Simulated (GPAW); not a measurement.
## V2NS2 MXene monolayer: dipole along the normal against field, fitted and tested on a withheld row

System: V2NS2 MXene monolayer, 2 S, 2 V and 1 N in the cell. Cell as run: a = 3.062, b = 3.062, c = 23.268 Å, angles 90.0, 90.0, 120.0°, 5 atoms. From the study “V2NS2 MXene monolayer in an electric field”.

Method: GPAW, PAW setups; layer in a repeated cell with vacuum, relaxation of atoms and in-plane cell; induced dipole against applied field (GPAW 26.7.0). Settings shared by all rows: cutoff 500 eV. One magnetic start was tried; another order may lie lower. The layer's cell and atoms come from the relaxation; spin-orbit coupling and temperature are left out.

The table, with one value held back:

| field (V/Å) | dipole along the normal (e·Å) |
| --- | --- |
| -0.2 | -0.0654 |
| -0.1 | -0.0327 |
| -0.05 | -0.0163 |
| 0 | -0.0007 |
| 0.05 | 0.0163 |
| 0.1 | 0.0327 |
| 0.2 | ? |
| 0.3 | 0.0981 |

Fit the rows given and predict the dipole along the normal at field = 0.2 V/Å.

**Law.** In a weak field the induced dipole is proportional to the field, so the points should lie on a straight line whose intercept is the permanent dipole. In symbols, p = c0 + c1 F, with dipole along the normal in e·Å.

**Fit.** Least squares on 7 rows: the means are 0.0142857 for F and 0.00457143 for the value; the sums about the means are Sxx = 0.153571 and Sxy = 0.0502229. So c1 = Sxy/Sxx = 0.327033 and c0 = 0.00457143 − c1 × 0.0142857 = -1.0047e-4.

| field (V/Å) | computed | fit | computed − fit |
| --- | --- | --- | --- |
| -0.2 | -0.0654 | -0.06551 | 0.00011 |
| -0.1 | -0.0327 | -0.03280 | 0.00010 |
| -0.05 | -0.0163 | -0.01645 | 0.00015 |
| 0 | -0.0007 | -0.00010 | -0.00060 |
| 0.05 | 0.0163 | 0.01625 | 0.00005 |
| 0.1 | 0.0327 | 0.03260 | 0.00010 |
| 0.3 | 0.0981 | 0.09801 | 0.00009 |

The slope, 0.327 e Å²/V, is the response of the cell; times 14.40 eV Å it is a polarisability volume α of 4.71 Å³. Over the cell's area of 8.12 Å², 4πα/A = 7.29 Å, which in a slab model is d (1 − 1/ε).

**Prediction.** At field = 0.2 V/Å the law predicts 0.06531 e·Å. The computed value is 0.0654 e·Å, 0.00009 above the prediction (0.1 % of it). The row lies between fitted rows, so this is an interpolation. The miss is smaller than the rms residual of the fit, 0.00025.

Measured cost of this study's runs, whether or not they are used above (GPAW, whole script, PBE, spin-polarised, V2S2N, 5 atoms, k-mesh 12×12, cutoff 500 eV): 8 runs, 93 s to 7.2 min each, on 1 thread of Intel Xeon Platinum 8559C (Emerald Rapids), shared host.

[Hosts, paths, dates, database ids (printed as entryN), source tags and the programs' standing remarks are cut or masked in the printed files.]
